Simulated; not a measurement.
# Thickness series of a Hf/SiC/Hf junction, part 7 of 7

Aim: the conductance of Hf/SiC/Hf junctions as the barrier thickens. Both electrodes are Hf hcp(0001); the barrier is SiC zinc blende(111) (whole bilayers). In the first transport cell, after relaxation, the nearest pair of electrode and barrier is Hf–C at 2.18 Å, along the normal, at the lower face and Hf–Si at 2.86 Å, along the normal, at the upper one. All share a net of side 3.2 Å, which strains the lower electrode by +0.0 % and the barrier by +3.3 %, against typed lattice constants near PBE's. The first steps treat the bulk electrodes alone.

PBE DFT, plane waves, PAW files (the session's first sound run).

So far, transmission at the Fermi level (a spin, zone mean): step 4 (T(E) of the junction) 0.0529; step 6 (conductance, 28 atoms) 0.0734; step 9 (conductance, atomic planes in the barrier 14, gap between the electrodes 20.69 Å) 4.0e-4; step 11 (conductance on a fine mesh, atomic planes in the barrier 18, gap between the …) 4.1e-5; step 14 (a check of the settings, 28 atoms: hamiltonian.dispersion = "d4") 0.0529. Also channels of the lower lead: step 4 0.708; step 6 0.673; step 14 0.708.

### Step 15. A repeat with changed settings, 26 atoms

This step: PBE DFT, plane waves, PAW files; ballistic transmission by layer matching between semi-infinite leads; changed: scf.lower_state_search = "off", kpoints.mp_grid.grid = [15, 15, 1].

System of this step: Hf/SiC/Hf. The cell holds 26 atoms: 22 Hf, 2 C and 2 Si. Its edges and angles: a = 3.200 Å, b = 3.200 Å, c = 72.913 Å, α = 90.0°, β = 90.0°, γ = 120.0°. Regions: left electrode, 11 atoms (11 Hf); barrier, 4 atoms (2 C and 2 Si); right electrode, 11 atoms (11 Hf). Vacuum lies along c.

This run repeats an earlier one, its twin (the conductance run, 4 atomic planes between the electrodes), with two settings changed (kpoints.mp_grid.grid, scf.lower_state_search; files written aside). It is meant to test whether the SCF mesh is converged and how the run responds. Where the input is shown as a difference, that is against the step before, not the twin.

The input, input.yaml:

```yaml
crystal:
  lattice:
    - [3.2, 0.0, 0.0]
    - [-1.6, 2.7712812921, 0.0]
    - [0.0, 0.0, 72.9125281116]
  atoms:
    - { symbol: Hf, position: [0.33333333, 0.66666667, 0.096005449] }
    - { symbol: Hf, position: [0.0, 0.0, 0.1308319686] }
    - { symbol: Hf, position: [0.33333333, 0.66666667, 0.1656584882] }
    - { symbol: Hf, position: [0.0, 0.0, 0.2004850078] }
    - { symbol: Hf, position: [0.33333333, 0.66666667, 0.2353115274] }
    - { symbol: Hf, position: [0.0, 0.0, 0.270138047] }
    - { symbol: Hf, position: [0.33333333, 0.66666667, 0.3049645666] }
    - { symbol: Hf, position: [0.0, 0.0, 0.3397910862] }
    - { symbol: Hf, position: [0.33333333, 0.66666667, 0.3746176058] }
    - { symbol: Hf, position: [0.0, 0.0, 0.4094441254] }
    - { symbol: Hf, position: [0.33333333, 0.66666667, 0.4447531641] }
    - { symbol: C, position: [0.33333333, 0.66666667, 0.4746147233] }
    - { symbol: Si, position: [0.66666667, 0.33333333, 0.4823941786] }
    - { symbol: C, position: [0.66666667, 0.33333333, 0.5086785204] }
    - { symbol: Si, position: [0.0, 0.0, 0.517305299] }
    - { symbol: Hf, position: [0.0, 0.0, 0.5565929073] }
    - { symbol: Hf, position: [0.66666667, 0.33333333, 0.5905558746] }
    - { symbol: Hf, position: [0.0, 0.0, 0.6253823942] }
    - { symbol: Hf, position: [0.66666667, 0.33333333, 0.6602089138] }
    - { symbol: Hf, position: [0.0, 0.0, 0.6950354334] }
    - { symbol: Hf, position: [0.66666667, 0.33333333, 0.729861953] }
    - { symbol: Hf, position: [0.0, 0.0, 0.7646884726] }
    - { symbol: Hf, position: [0.66666667, 0.33333333, 0.7995149922] }
    - { symbol: Hf, position: [0.0, 0.0, 0.8343415118] }
    - { symbol: Hf, position: [0.66666667, 0.33333333, 0.8691680314] }
    - { symbol: Hf, position: [0.0, 0.0, 0.903994551] }
kpoints:
  mp_grid: { grid: [15, 15, 1] }
scf:
  occupations: { method: fermi_dirac, width: 0.1 }
  max_iter: 150
  lower_state_search: "off"
hamiltonian:
  xc: pbe
output:
  transmission:
    kmesh: [30, 30]
    e_range: [-0.26, 0.27]
    de: 0.0375
    leads: [[4, 6], [20, 22]]
```

On the command line:

```bash
$ dft run input.yaml --threads 4 --pin off --max-ram 12288MiB --backend cpu --events-out ev --progress --plain --runs-dir out
```

Numbers of over 12 decimals in the logs are rounded to 6 here.

The log of the run:

```text
[...]
Crystal: 26 atoms, lattice volume = 646.596 Å³
Basis set: ecut = 420 eV, 12783 PW (Γ)
Bands: 353, of which v1, the nominal top of the filled ones, is band 294 counted from 1 (293 counted from 0)
Symmetry: 6 space group operations
[...]
k-points: 27 of 225 (time reversal used)
[...]
SCF iter   1: F=—  HF=-347641.524209 eV  |F-HF|=—  |Δ(HF+E_count)|=         —  Δρ=1.30e-2  dr2=1.82e2  ethr=1.77e-3  ⟨swp⟩=5.6  Hψ=31468  notcnv=0  defer=244
[...]
SCF iter  10: F=-347640.569881 eV  HF=-347640.569881 eV  |F-HF|=8.73e-8  |Δ(HF+E_count)|=   5.67e-8  Δρ=1.86e-6  dr2=9.99e-8  ethr=1.70e-11  ⟨swp⟩=13.0  Hψ=43596  notcnv=0
SCF 1 converged in 10 iterations: F = -347640.569881 eV  dr2 = 9.99e-8
[...]
transmission: 491 of 4823 steps passed
transmission: 968 of 4823 steps passed
[...]
transmission: 4823 of 4823 steps passed
SCF converged after 10 iterations
Free energy (F): -347640.569881 eV
[...]
Internal energy: -347639.793646 eV  (E = F + TS)
E sigma→0 (E₀):  -347640.181763 eV
Entropy (-TS):   -0.776235 eV (-29.855 meV/atom)
Fermi energy:    15.106450 eV
[...]
--- Band table (eV; the first three rows and the last of 27) ---
  k-point 0: bands = [... 290 lower, 16.1058, 16.1058, 16.1128, 16.1128, 16.1155, 16.1155, 16.1208, 16.1208, ... 55 higher]
  k-point 1: bands = [... 290 lower, 15.9195, 15.9249, 15.9270, 15.9493, 15.9521, 15.9933, 16.0004, 16.0286, ... 55 higher]
  k-point 2: bands = [... 290 lower, 15.4590, 15.5289, 15.5449, 15.6110, 15.6177, 15.6722, 15.7333, 15.7821, ... 55 higher]
  k-point 26: bands = [... 290 lower, 14.0772, 14.7366, 14.8135, 14.9332, 14.9338, 14.9708, 14.9728, 14.9864, ... 55 higher]
--- Transmission ---
  basis      : 85 plane waves across, 53 finite elements along
  points     : 91, standing for a mesh of 30 x 30
[...]
filled         : 25.1 meV under the level at which it is neutral
    channels       : 6.733333e-1 a spin
[...]
slowest decay  : 0.0550 /Å at (0.2000, 0.0000)
[...]
filled         : 26.1 meV under the level at which it is neutral
    channels       : 6.733333e-1 a spin
[...]
slowest decay  : 0.0542 /Å at (0.2000, 0.0000)
  junction   : crystal 0 to crystal 1, 19.12 to 50.11 Å
    transmission   : 1.556974e-1 a spin
[...]
resistance     : 5.7646e-3 Ω µm² beyond half of each lead's own
```

It took 12 min on 4 threads of Arm Neoverse V1, shared host; peak memory 6.8 GiB; 45 min of CPU time.

Numbers from this step:

| Quantity | Value |
| --- | --- |
| free energy | -347640.5699 eV |
| Fermi energy | 15.11 eV |
| transmission at the Fermi level (a spin, zone mean) | 0.1557 |
| channels of the lower lead | 0.6733 |
| channels of the upper lead | 0.6733 |
| potential step in the lower lead | 84.5 meV |
| ballistic conductance of the lower lead | 5.82e14 S/m² |
| potential step in the upper lead | 25.9 meV |
| ballistic conductance of the upper lead | 5.82e14 S/m² |
| junction conductance | 1.34e14 S/m² |
| error estimates by source, in the log's order | 0.3, 3.4, 10.4, 77.8, 5.1 % |
| resistance-area product beyond the leads | 0.005765 Ω um² |

One spin. Table of transmission, zone mean by energy, zero at the Fermi level:

```csv
energy (eV),"transmission, zone mean"
-0.260,0.130
-0.223,0.130
-0.185,0.131
-0.147,0.122
-0.110,0.117
-0.072,0.121
-0.035,0.142
0.003,0.156
0.040,0.172
0.077,0.173
0.115,0.167
0.152,0.165
0.190,0.172
0.228,0.187
0.265,0.211
```

One spin. The open channels, zone mean by energy, zero at the Fermi level:

```csv
energy (eV),lower lead,upper lead
-0.260,0.513,0.513
-0.223,0.52,0.52
-0.185,0.618,0.618
-0.147,0.618,0.618
-0.110,0.644,0.631
-0.072,0.624,0.618
-0.035,0.64,0.64
0.003,0.673,0.673
0.040,0.68,0.68
0.077,0.707,0.707
0.115,0.72,0.72
0.152,0.779,0.792
0.190,0.887,0.887
0.228,0.953,0.94
0.265,1.04,1.04
```

Transmission over k1 and k2. At 0.0025 eV from the Fermi level.

Ten even steps from '_' (0.000) to '@' (0.832), each cell a mean:
```
______________--==--____________________::==%%%%%%++--______
________________________________________::**##%%**%%**==..__
________________________________________::++****%%%%++**++..
::________________________________________==%%%%%%--%%%%##**
**::______________________________________==%%##**@@**%%**@@
##++________________________________________++##%%##**####%%
--::________________..........________________::--::======--
__________________::__==##****==__..________________________
__________________::__@@##****##%%::::______________________
__________________::__@@**==----++%%++..____________________
______________________%%##==::::::++%%++____________________
____________________..__####==--::==**@@__::________________
______________________....==%%**++++##@@__::________________
__________________________::::**%%%%@@##__::________________
::::------......____________..____......__..______________..
**####******##**--________________......__________________++
##%%**@@++@@**%%##--______________________________________--
--######%%++####%%==________________________________________
__::**##****%%****++..______________________________________
____::++**@@**@@****::______________________________________
______..==**####%%++::____________________::::::____________
__________..**##%%==______________________==##**--__________
```
Columns: k1 (b1) from -0.5 to 0.467; rows upwards: k2 (b2) from -0.5 to 0.467.

The conductance is 1.3e14 S/m² against 1.3e14 S/m² in the twin: no change within 1 %, at 1.3 times the CPU time.

### Step 16. What came out

| Item | Value |
| --- | --- |
| 1/G at 8.15 Å gap | 0.00749 Ω um² |
| 1/G at 25.7 Å gap | 27.4 Ω um² |
| decay constant β | 0.48 Å⁻¹ |

What this shows: A fit of ln G against d gives β = 0.48 Å⁻¹, and step by step the slopes are 0.28, 0.59, 0.49, 0.51, 0.46 and 0.45 Å⁻¹. They differ by more than a fifth, so the fit is an average; how much of this is a real bend and how much error of the runs wasn't traced. A transmission of 0.053 across 11 Å is too high for tunnelling deep in a gap, so the spacer works as a low barrier at best. For band edges and narrow resonances between the energies solved the program's estimate reaches 144 %, so such features can't be ruled out. The program's largest other error estimate on these conductances is 101 %, from the leads' potential steps, in the run that gave 6.6e13 S/m², so that value may be off by a large factor, and what is derived from it shares the doubt. In 7 of these 7 runs a lead's potential steps by more than 25 meV, which the program flags as too much. No spin-orbit coupling, phonons, disorder or image charges enter; the interfaces are ordered, one cell wide and lattice-matched by strain. Semilocal gaps are too small, which can bring a band edge of the barrier nearer to the Fermi level than it is.

[Logs are printed without paths, hosts, clocks, repeated set-up lines and the standing remarks that a program may print on its own settings, such as how far it seeks lower states.]

[Hosts, paths, dates, database ids (printed as entryN), source tags and the programs' standing remarks are cut or masked in the printed files.]
